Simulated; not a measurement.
**The WGe2N4 monolayer under a gate**

How does the WGe2N4 monolayer take up charge from its gate?

Method: plane-wave DFT, PBE-D3(BJ), built-in PAW.

## 1. The structure

The cell holds 7 atoms: 4 N, 2 Ge and 1 W. Cell: a = 3.020 Å, b = 3.020 Å, c = 45.765 Å, α = 90.0°, β = 90.0°, γ = 120.0°. Vacuum lies along c.

As a file:

```xyz
7
Lattice="3.0200 0.0000 0.0000 -1.5100 2.6154 0.0000 0.0000 0.0000 45.7645" Properties=species:S:1:pos:R:3
N     0.0000    0.0000   19.2000
Ge    0.0000    1.7436   19.7878
N     0.0000    1.7436   21.6278
W     0.0000    0.0000   22.8823
N     0.0000    1.7436   24.1368
Ge    0.0000    1.7436   25.9768
N     0.0000    0.0000   26.5645
```

## 2. Relaxing the slab

The starting cell is a guess, so the in-plane lattice and the atoms are relaxed first, with the slab cut off from its images along the normal.

input.yaml reads:

```yaml
crystal:
  lattice:
    - [3.02, 0.0, 0.0]
    - [-1.51, 2.6153967194, 0.0]
    - [0.0, 0.0, 45.7645285836]
  atoms:
    - { symbol: "N", position: [0.0, 0.0, 0.4195389004] }
    - { symbol: Ge, position: [0.3333333333, 0.6666666667, 0.4323821251] }
    - { symbol: "N", position: [0.3333333333, 0.6666666667, 0.4725879364] }
    - { symbol: W, position: [0.0, 0.0, 0.5] }
    - { symbol: "N", position: [0.3333333333, 0.6666666667, 0.5274120636] }
    - { symbol: Ge, position: [0.3333333333, 0.6666666667, 0.5676178749] }
    - { symbol: "N", position: [0.0, 0.0, 0.5804610996] }
  periodic: [true, true, false]
kpoints:
  mp_grid: { grid: [12, 12, 1] }
hamiltonian:
  xc: pbe
  dispersion: d3bj
scf:
  occupations: { method: fermi_dirac, width: 0.05 }
  convergence: { dr2_threshold: 1.0e-09 }
relax:
  f_tol: 0.004
  max_steps: 90
  cell: {}
output:
  write_potential: true
  write_density: true
  volumetric_format: npy
```

Command:

```bash
$ dft run input.yaml --threads 4 --pin off --max-ram 16384MiB --backend cpu --events-out ev --progress --plain --runs-dir out
```

Numbers of over 12 decimals in the logs are rounded to 6 here.

The log of the run:

```text
Warning: relax.cell: scf.convergence.dr2_threshold = 1e-9 eV is looser than the 2.32151794471e-10 eV advised for a relaxation that steers and ends on the stress (1e-10 eV for each atom of the cell: 7, times the square of relax.cell.stress_2d_tol = 0.05 N/m over 17.4 Å (the atoms' height at the walk's start and 5 Å past either face), 2.879e-2 GPa, over a crystal's default 0.05). What an SCF threshold leaves in a stress goes as its square root, and in the free energy as the threshold itself, and one threshold admits the most on a small cell: [figures from the program's tests cut] Set scf.convergence.dr2_threshold to 2.32151794471e-10 eV or tighter. [rest of the remark cut]
Engine: dft, aarch64-unknown-linux-gnu
Pseudopotentials: kind: paw
Pseudopotential: N, paw, valence charge 5, recommended cutoff 420 eV (normal), N.paw
Pseudopotential: Ge, paw, valence charge 14, recommended cutoff 420 eV (normal), Ge.paw
Pseudopotential: W, paw, valence charge 14, recommended cutoff 420 eV (normal), W.paw
Functional definition: PBE
  parameter kappa = 0.804
  parameter beta = 0.066725
  exchange = pbe_x(kappa = kappa, mu = beta*pi^2/3)
  correlation = pbe_c(beta = beta)
Crystal: 7 atoms, lattice volume = 361.471 Å³
Basis set: ecut = 420 eV, 6921 PW (Γ), exchange–correlation on 48×48×640 points (8 copies of the dense FFT grid, shifted against one another)
Bands: 38, of which v1, the nominal top of the filled ones, is band 31 counted from 1 (30 counted from 0)
Symmetry: 12 space group operations
Space group: P-6m2 (ITA 187), of the structure as read, at distance tolerance 7.1e-5 Å
k-points: 19 of 144 (time reversal used)
Non-local potential: N, projectors of the file, l = 0: 2, l = 1: 2, l = 2: 1
Non-local potential: Ge, projectors of the file, l = 0: 2, l = 1: 2, l = 2: 3, l = 3: 1
Non-local potential: W, projectors of the file, l = 0: 3, l = 1: 2, l = 2: 2, l = 3: 1
PAW form: soft (Blöchl's): semilocal exchange-correlation on the pseudo side does not see the compensation charge
PAW one-centre angular grid: N, 110 points (default); XC on 64 Gauss nodes
PAW one-centre angular grid: Ge, 590 points (default); XC on 64 Gauss nodes
PAW one-centre angular grid: W, 590 points (default); XC on 64 Gauss nodes
Initial density: superposition of atomic densities (neutral atoms: chi_scale 0, normalization atom), corrected by the library's trained network
Initial wavefunctions: pseudopotential atomic-orbital guess
Functional: x = pbe(κ = 0.804, μ = 0.219515), c = pbe(β = 0.066725)
SCF iter   1: F=—  HF=-20513.803940 eV  |F-HF|=—  |Δ(HF+E_count)|=         —  Δρ=2.59e-3  dr2=2.75e-2  ethr=1.77e-3  ⟨swp⟩=14.7  Hψ=5131  notcnv=0  defer=1
preconditioner: auto → Resta (q_TF=auto, 2.034 Å⁻¹)  ε∞=1.6  [insulator: Δε(μ)=1.711 eV  Ē_g=18.093 eV  σ=0.050 eV  W_gap=1.00  n_scr=28 (ndim 8)  ℏωp=14.4 eV  f_vac=0.768  D(μ)=0.00/eV (n_scr^D=0)  ε∞_Penn≈1.6  vacuum switching on, ρ_ref=2.4e-2 e/Å³]
SCF iter   2: F=—  HF=-20513.806316 eV  |F-HF|=—  |Δ(HF+E_count)|=   2.38e-3  Δρ=1.85e-3  dr2=1.48e-2  ethr=4.44e-5  ⟨swp⟩=4.5  Hψ=2291  notcnv=0  defer=33
SCF iter   3: F=—  HF=-20513.804777 eV  |F-HF|=—  |Δ(HF+E_count)|=   1.54e-3  Δρ=9.49e-4  dr2=1.73e-3  ethr=2.39e-5  ⟨swp⟩=2.8  Hψ=1148  notcnv=0  defer=33
SCF iter   4: F=—  HF=-20513.805814 eV  |F-HF|=—  |Δ(HF+E_count)|=   1.04e-3  Δρ=3.42e-4  dr2=4.65e-4  ethr=2.79e-6  ⟨swp⟩=3.9  Hψ=1711  notcnv=0  defer=33
SCF iter   5: F=—  HF=-20513.805843 eV  |F-HF|=—  |Δ(HF+E_count)|=   2.96e-5  Δρ=1.05e-4  dr2=1.74e-5  ethr=7.50e-7  ⟨swp⟩=3.2  Hψ=1390  notcnv=0  defer=33
SCF iter   6: F=—  HF=-20513.805886 eV  |F-HF|=—  |Δ(HF+E_count)|=   4.27e-5  Δρ=4.71e-5  dr2=3.86e-6  ethr=2.81e-8  ⟨swp⟩=3.7  Hψ=1762  notcnv=0  defer=33
SCF iter   7: F=—  HF=-20513.805958 eV  |F-HF|=—  |Δ(HF+E_count)|=   7.16e-5  Δρ=1.75e-5  dr2=4.37e-7  ethr=6.23e-9  ⟨swp⟩=3.3  Hψ=1556  notcnv=0  defer=33
SCF iter   8: F=—  HF=-20513.805958 eV  |F-HF|=—  |Δ(HF+E_count)|=   6.69e-7  Δρ=3.58e-6  dr2=3.24e-8  ethr=7.05e-10  ⟨swp⟩=3.6  Hψ=1615  notcnv=0  defer=33
SCF iter   9: F=—  HF=-20513.805958 eV  |F-HF|=—  |Δ(HF+E_count)|=   6.70e-8  Δρ=1.17e-6  dr2=2.19e-9  ethr=5.23e-11  ⟨swp⟩=3.1  Hψ=1457  notcnv=0  defer=33
SCF iter  10: F=-20513.805958 eV  HF=-20513.805958 eV  |F-HF|=4.15e-10  |Δ(HF+E_count)|=   2.88e-8  Δρ=2.37e-7  dr2=9.82e-11  ethr=1.61e-12  ⟨swp⟩=14.1  Hψ=6461  notcnv=0
SCF 1 converged in 10 iterations: F = -20513.805958 eV  dr2 = 9.82e-11
  greatest PAW one-centre occupation: 1.000 electrons in one spin orbital (limit 2), on the W atom at site 3 (counted from 0), in its partial waves of l = 0
relax step   1: F+E_penalty+E_count = -20513.80595829 eV  Δ(F+E_penalty+E_count) = +0.000e0 eV  max|allowed force component| = 1.573e0 eV/Å  Δτ_max = 0.0000 Å  P = -4.715 N/m  Ω = 361.471 Å³  fix = [c, alpha, beta]  reactions: c -0.000 N/m  (10 SCF iters, accepted)
Crystal: 7 atoms, lattice volume = 355.782 Å³
Basis set: ecut = 420 eV, 6741 PW (Γ), exchange–correlation on 48×48×640 points (8 copies of the dense FFT grid, shifted against one another)
Initial density: handed on by an earlier stage of this run
Initial wavefunctions: those handed on with the density
iter 1 solved again at ethr=8.49e-5 eV; its pass at ethr=3.10e-3 eV (dr2=5.26e-2 eV) is discarded
SCF iter   1: F=—  HF=-20513.906572 eV  |F-HF|=—  |Δ(HF+E_count)|=         —  Δρ=3.19e-3  dr2=5.27e-2  ethr=8.49e-5  ⟨swp⟩=3.5  Hψ=5466  notcnv=0  defer=1
preconditioner: auto → Resta (q_TF=auto, 2.039 Å⁻¹)  ε∞=1.6  [insulator: Δε(μ)=1.458 eV  Ē_g=18.215 eV  σ=0.050 eV  W_gap=1.00  n_scr=28 (ndim 8)  ℏωp=14.5 eV  f_vac=0.769  D(μ)=0.00/eV (n_scr^D=0)  ε∞_Penn≈1.6  vacuum switching on, ρ_ref=2.4e-2 e/Å³]
SCF iter   2: F=—  HF=-20513.891648 eV  |F-HF|=—  |Δ(HF+E_count)|=   1.49e-2  Δρ=1.29e-3  dr2=7.39e-3  ethr=8.49e-5  ⟨swp⟩=3.5  Hψ=1194  notcnv=0  defer=1
SCF iter   3: F=—  HF=-20513.891191 eV  |F-HF|=—  |Δ(HF+E_count)|=   4.57e-4  Δρ=8.80e-4  dr2=3.81e-3  ethr=1.19e-5  ⟨swp⟩=3.8  Hψ=1622  notcnv=0  defer=1
SCF iter   4: F=—  HF=-20513.890622 eV  |F-HF|=—  |Δ(HF+E_count)|=   5.69e-4  Δρ=3.65e-4  dr2=2.76e-4  ethr=6.15e-6  ⟨swp⟩=2.9  Hψ=1246  notcnv=0  defer=8
SCF iter   5: F=—  HF=-20513.890611 eV  |F-HF|=—  |Δ(HF+E_count)|=   1.07e-5  Δρ=1.55e-4  dr2=6.65e-5  ethr=4.46e-7  ⟨swp⟩=4.4  Hψ=1726  notcnv=0  defer=9
SCF iter   6: F=—  HF=-20513.890583 eV  |F-HF|=—  |Δ(HF+E_count)|=   2.88e-5  Δρ=4.79e-5  dr2=7.71e-6  ethr=1.07e-7  ⟨swp⟩=3.2  Hψ=1384  notcnv=0  defer=9
SCF iter   7: F=—  HF=-20513.890586 eV  |F-HF|=—  |Δ(HF+E_count)|=   3.40e-6  Δρ=1.76e-5  dr2=6.00e-7  ethr=1.24e-8  ⟨swp⟩=3.5  Hψ=1390  notcnv=0  defer=9
[...]
SCF iter   9: F=—  HF=-20513.901102 eV  |F-HF|=—  |Δ(HF+E_count)|=   5.21e-8  Δρ=1.24e-6  dr2=4.21e-9  ethr=8.53e-11  ⟨swp⟩=3.1  Hψ=1569  notcnv=0  defer=2
SCF iter  10: F=-20513.901102 eV  HF=-20513.901102 eV  |F-HF|=2.26e-10  |Δ(HF+E_count)|=  7.57e-10  Δρ=3.50e-7  dr2=3.34e-10  ethr=1.61e-12  ⟨swp⟩=14.6  Hψ=6719  notcnv=0
SCF 3 converged in 10 iterations: F = -20513.901102 eV  dr2 = 3.34e-10
relax step   3: F+E_penalty+E_count = -20513.90110234 eV  Δ(F+E_penalty+E_count) = -1.045e-2 eV  max|allowed force component| = 9.545e-2 eV/Å  Δτ_max = 0.0428 Å  P = +0.895 N/m  Ω = 354.983 Å³  energy of the carried Pulay correction = +4.408e-3 eV  fix = [c, alpha, beta]  reactions: c +0.000 N/m  (10 SCF iters, accepted)
[...]
relax step   4: F+E_penalty+E_count = -20513.90161006 eV  Δ(F+E_penalty+E_count) = -5.077e-4 eV  max|allowed force component| = 1.758e-2 eV/Å  Δτ_max = 0.0084 Å  P = -0.061 N/m  Ω = 356.269 Å³  energy of the carried Pulay correction = +3.528e-3 eV  fix = [c, alpha, beta]  reactions: c -0.000 N/m  (9 SCF iters, accepted)
[...]
relax step   5: F+E_penalty+E_count = -20513.90170881 eV  Δ(F+E_penalty+E_count) = -9.875e-5 eV  max|allowed force component| = 5.962e-3 eV/Å  Δτ_max = 0.0006 Å  P = +0.022 N/m  Ω = 356.152 Å³  energy of the carried Pulay correction = +3.608e-3 eV  fix = [c, alpha, beta]  reactions: c +0.000 N/m  (6 SCF iters, accepted)
[...]
relax step   6: F+E_penalty+E_count = -20513.90170723 eV  Δ(F+E_penalty+E_count) = +1.582e-6 eV  max|allowed force component| = 3.500e-4 eV/Å  Δτ_max = 0.0003 Å  P = +0.002 N/m  Ω = 356.156 Å³  energy of the carried Pulay correction = +3.605e-3 eV  fix = [c, alpha, beta]  reactions: c +0.000 N/m  (6 SCF iters, accepted)
[...]
relax step   7: F+E_penalty+E_count = -20513.89830397 eV  Δ(F+E_penalty+E_count) = +3.403e-3 eV  max|allowed force component| = 3.129e-4 eV/Å  Δτ_max = 0.0000 Å  P = -0.075 N/m  Ω = 356.156 Å³  fix = [c, alpha, beta]  reactions: c -0.000 N/m  stress off target by 7.47e-2 N/m on what of the cell is left free  SCF on the basis re-selected at this cell (its energy is not comparable with the rows above)  (6 SCF iters)
[...]
relax step   8: F+E_penalty+E_count = -20513.89836473 eV  Δ(F+E_penalty+E_count) = -6.076e-5 eV  max|allowed force component| = 1.461e-4 eV/Å  Δτ_max = 0.0002 Å  P = -0.003 N/m  Ω = 356.074 Å³  energy of the carried Pulay correction = +5.645e-5 eV  fix = [c, alpha, beta]  reactions: c -0.000 N/m  (6 SCF iters, accepted)
iter 1 solved again at ethr=1.94e-7 eV; its pass at ethr=3.10e-3 eV (dr2=1.20e-4 eV) is discarded
SCF iter   1: F=—  HF=-20513.898207 eV  |F-HF|=—  |Δ(HF+E_count)|=         —  Δρ=9.80e-7  dr2=2.53e-9  ethr=1.94e-7  ⟨swp⟩=7.3  Hψ=9195  notcnv=0
eigensolver tolerance schedule: the retry pair's looser diagonalisation over-reported the residual by 47475.11 of it (diagonalisation noise at an unbounded share of the residual, at the tolerance the schedule requests for it); recorded, not acted on — ethr = c·dr2/N_el stays at c = 1.0e-1
SCF iter   2: F=—  HF=-20513.898320 eV  |F-HF|=—  |Δ(HF+E_count)|=   1.14e-4  Δρ=6.24e-7  dr2=4.13e-9  ethr=4.08e-12  ⟨swp⟩=8.2  Hψ=3774  notcnv=0
SCF iter   3: F=-20513.898320 eV  HF=-20513.898320 eV  |F-HF|=4.95e-10  |Δ(HF+E_count)|=  7.20e-10  Δρ=4.00e-7  dr2=3.36e-10  ethr=1.61e-12  ⟨swp⟩=18.9  Hψ=7642  notcnv=0
SCF 9 converged in 3 iterations: F = -20513.898320 eV  dr2 = 3.36e-10
relax step   9: F+E_penalty+E_count = -20513.89832009 eV  Δ(F+E_penalty+E_count) = +4.464e-5 eV  max|allowed force component| = 1.581e-4 eV/Å  Δτ_max = 0.0000 Å  P = -0.003 N/m  Ω = 356.074 Å³  fix = [c, alpha, beta]  reactions: c -0.000 N/m  stress off target by 3.33e-3 N/m on what of the cell is left free  SCF on the basis re-selected at this cell (its energy is not comparable with the rows above)  (3 SCF iters)
basis re-selected at this cell: Δ(F+E_penalty+E_count) = +4.464e-5 eV, ΔP = -0.001 N/m vs the last step (what re-selecting the basis moved, of the pressure what is left beyond the Pulay correction that the steps carried, after the strain that the cell walked since its last selection, with what the two solves' SCF thresholds leave and, on support functions, any second-order correction that the steps lacked; it is no m [...]
WARN: The output density's exchange-correlation potential varies sharply where the density is thin. Do not read a vacuum level from v_tot or v_xc, or from such a field of the output density. On a cell that repeats whose density bears no net charge and no dipole along the vacuum's axis use v_es (v_loc + v_h of the components); under efield.dipole_correction with no amplitude use v_es + v_field, which holds any externa [...]
SCF converged after 3 iterations
Free energy (F): -20513.898320 eV
Harris-Foulkes:  -20513.898320 eV  (|F-HF|=4.95e-10)
Internal energy: -20513.898320 eV  (E = F + TS)
E sigma→0 (E₀):  -20513.898320 eV
Fermi energy:    -4.641870 eV
--- Per-component energies (eV) ---
  E_band       = -1486.434100
  E_kinetic    = 1198.599972
  E_local      = -380805.186419  (includes V_loc(G=0)·N_el)
  E_nonlocal   = 1028.954637
  E_hartree    = 189302.722764
  E_xc         = -658.256593
  E_vxc        = -673.766187  (∫ρ·V_xc dr)
  E_paw        = -13119.202560  (= ΣΔE_a)
  E_vpaw       = -840.478120  (= ΣTr[D̂ρ^β])
  E_aug_tail   = 0.000967  (compensation charges beyond the density's cutoff)
  E_ewald      = 182540.165827
  E_disp       = -1.696914  (pairwise vdW)
  E_smearing   = -0.000000  (= −TS)
  E_closure    = 0.000000  (closes the sum)
  Σ components = -20513.898320   (vs F -20513.898320, Δ=0.00e0)
--- Forces (eV/Å), atoms counted from 1 ---
  atom   1  N     -0.00000000    -0.00000000     0.00004878
  atom   2  Ge     0.00000000     0.00000000    -0.00014413
  atom   3  N     -0.00000000    -0.00000000     0.00015808
  atom   4  W      0.00000000    -0.00000000     0.00000000
  atom   5  N      0.00000000    -0.00000000    -0.00015808
  atom   6  Ge     0.00000000     0.00000000     0.00014413
  atom   7  N     -0.00000000    -0.00000000    -0.00004878
  max |Σ_I F_I| component: 6.29e-16 eV/Å
--- 2D stress c σ (N/m, compression-positive) ---
       -0.003327       0.000000       0.000000
        0.000000      -0.003327       0.000000
        0.000000       0.000000       0.000000
  P = ½ c Tr σ = -0.0033 N/m
--- Band table (eV; the first three rows and the last of 19) ---
  k-point 0: bands = [... 27 lower, -8.1378, -8.1378, -7.5834, -5.5512, -3.4468, -3.2494, -2.3718, -2.3718, ... 3 higher]
  k-point 1: bands = [... 27 lower, -8.4013, -8.2646, -7.4497, -5.4717, -3.4120, -3.1807, -2.3917, -2.0843, ... 3 higher]
  k-point 2: bands = [... 27 lower, -8.6742, -8.5896, -7.4990, -5.7907, -3.3746, -2.9204, -2.4275, -1.5457, ... 3 higher]
  k-point 18: bands = [... 27 lower, -9.4377, -8.0139, -7.4621, -5.9817, -3.8697, -1.7949, -1.7752, -0.8402, ... 3 higher]
  the weakly bound empty levels are not read free of the cell's end (no_gap_told)
--- Relaxed structure (7 steps of the walk, 7 accepted, 2 SCFs on fresh bases) ---
  F+E_penalty+E_count = -20513.89832009 eV   max|allowed force component| = 1.581e-4 eV/Å   (the final SCF, on the basis selected at the relaxed cell)
  cell:  # Å, volume = 356.0740 Å³
    - [2.997370, 0, 0.0]
    - [-1.498685, 2.595798, 0.0]
    - [0.0, 0.0, 45.7645285836]
  atoms:
    - { symbol: N, position: [1.0573552618555009e-17, -5.1357255561990634e-17, 0.418360] }
    - { symbol: Ge, position: [0.333333, 0.666667, 0.432260] }
    - { symbol: N, position: [0.333333, 0.666667, 0.473281] }
    - { symbol: W, position: [1.0573552618554978e-17, -5.1357255561990634e-17, 0.5] }
    - { symbol: N, position: [0.333333, 0.666667, 0.526719] }
    - { symbol: Ge, position: [0.333333, 0.666667, 0.567740] }
    - { symbol: N, position: [1.0573552618555009e-17, -5.1357255561990634e-17, 0.581640] }
```

It took 71 s on 4 threads of Arm Neoverse V1, shared host; peak memory 0.81 GiB.

Relaxation path:

```
step  energy less that of the first step (eV)  largest force component (eV/Å)  volume (Å³)
   1                                   0.0000                          1.5731       361.47
   2                                  -0.0847                          0.2852       355.78
   3                                  -0.0951                          0.0954       354.98
   4                                  -0.0957                          0.0176       356.27
   5                                  -0.0958                          0.0060       356.15
   6                                  -0.0957                          0.0003       356.16
  7*                                  -0.0923                          0.0003       356.16
   8                                  -0.0924                          0.0001       356.07
  9*                                  -0.0924                          0.0002       356.07
```

Relaxation steps marked * repeat the geometry before them on a plane-wave basis chosen anew for their cell, so energy and pressure can jump there.

The run keeps the 12 symmetry operations that it works with, so distortions that break them were not tested.

```
cell as run  before  after  change
      a (Å)   3.020  2.997  -0.7 %
      b (Å)   3.020  2.997  -0.7 %
```

The atoms that moved most (Å, along periodic axes as changes of fractional coordinates times the final cell, across vacuum about the mean position):

```
atom     dx     dy      dz  length
  N7  0.000  0.000   0.054   0.054
  N1  0.000  0.000  -0.054   0.054
  N3  0.000  0.000   0.032   0.032
  N5  0.000  0.000  -0.032   0.032
 Ge6  0.000  0.000   0.006   0.006
 Ge2  0.000  0.000  -0.006   0.006
```

The relaxed structure:

```xyz
7
Lattice="2.9974 0.0000 0.0000 -1.4987 2.5958 0.0000 0.0000 0.0000 45.7645" Properties=species:S:1:pos:R:3
N     0.0000    0.0000   19.1460
Ge    0.0000    1.7305   19.7822
N     0.0000    1.7305   21.6595
W     0.0000    0.0000   22.8823
N     0.0000    1.7305   24.1050
Ge    0.0000    1.7305   25.9824
N     0.0000    0.0000   26.6185
```

The lattice constant a goes from 3.020 to 2.997 Å.

(Part 1 of 4 ends here.)

[Logs are printed without paths, hosts, clocks, repeated set-up lines and the standing remarks that a program may print on its own settings, such as how far it seeks lower states.]

[Hosts, paths, dates, database ids (printed as entryN), source tags and the programs' standing remarks are cut or masked in the printed files.]

[Maps of the electrostatic potential energy from the program leave out the sawtooth potential of an applied field or a dipole correction, so their vacuum need not be flat; planar profiles and work functions include it.]
